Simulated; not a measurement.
Records of electronic-structure calculations.

### Simulated STM of V(100)-c(2x2)-Na, hollow site

The cell holds 11 atoms: 10 V and 1 Na. Cell: a = 4.271 Å, b = 4.271 Å, c = 25.494 Å, α = 90.0°, β = 90.0°, γ = 90.0°. Vacuum lies along c.

```yaml
method: plane-wave DFT, PBE, built-in PAW; Tersoff-Hamann images (and 1 further level or step)
program: unnamed code
settings_of_one_run: cutoff 420 eV, 14×14×1 k-mesh, Fermi-Dirac occupations, smearing width 0.05 eV, surface V(100)-c(2x2)-Na, hollow site, biases (-0.1, -0.5, -1, 0.1, 0.5, 1) V, heights (3.5) Å, PAW set soft 2
cost: 4 runs, 3.5 min in all on 4 threads of Intel Xeon Platinum 8559C (Emerald Rapids), shared host (the runs of this entry)
notes: This run has no spin polarisation, although V can carry a moment. The program’s warnings: xc potential rough in thin density. Windows of 0.1 eV or less hold few states of the mesh, so their images are sensitive to sampling. The in-plane cell was held at the value typed in, not relaxed. The main runs have no spin polarisation; a magnetic state could lie lower and would change these results.
work_function: 2.28 eV
filled_states_sample_bias_minus_0p1_v_setpoint_the_mean_density_at_3p5_a: corrugation 0.24 Å, highest over Na
filled_states_sample_bias_minus_0p5_v_setpoint_the_mean_density_at_3p5_a: corrugation 0.21 Å, highest over Na
filled_states_sample_bias_minus_1_v_setpoint_the_mean_density_at_3p5_a: corrugation 0.20 Å, highest over Na
empty_states_sample_bias_plus_0p1_v_setpoint_the_mean_density_at_3p5_a: corrugation 0.23 Å, highest over Na
empty_states_sample_bias_plus_0p5_v_setpoint_the_mean_density_at_3p5_a: corrugation 0.25 Å, highest over Na
empty_states_sample_bias_plus_1_v_setpoint_the_mean_density_at_3p5_a: corrugation 0.25 Å, highest over Na
```

The bright spots lie over Na in the filled states and over Na in the empty states, with corrugations from 0.20 to 0.25 Å. Between 3 and 5 Å the density falls as exp(−2κz) with κ from 0.55 to 0.83 Å⁻¹, so the current drops by a factor of 3.0 to 5.2 per ångström.

[Logs are printed without paths, hosts, clocks, repeated set-up lines and the standing remarks that a program may print on its own settings, such as how far it seeks lower states.]

[Hosts, paths, dates, database ids (printed as entryN), source tags and the programs' standing remarks are cut or masked in the printed files.]
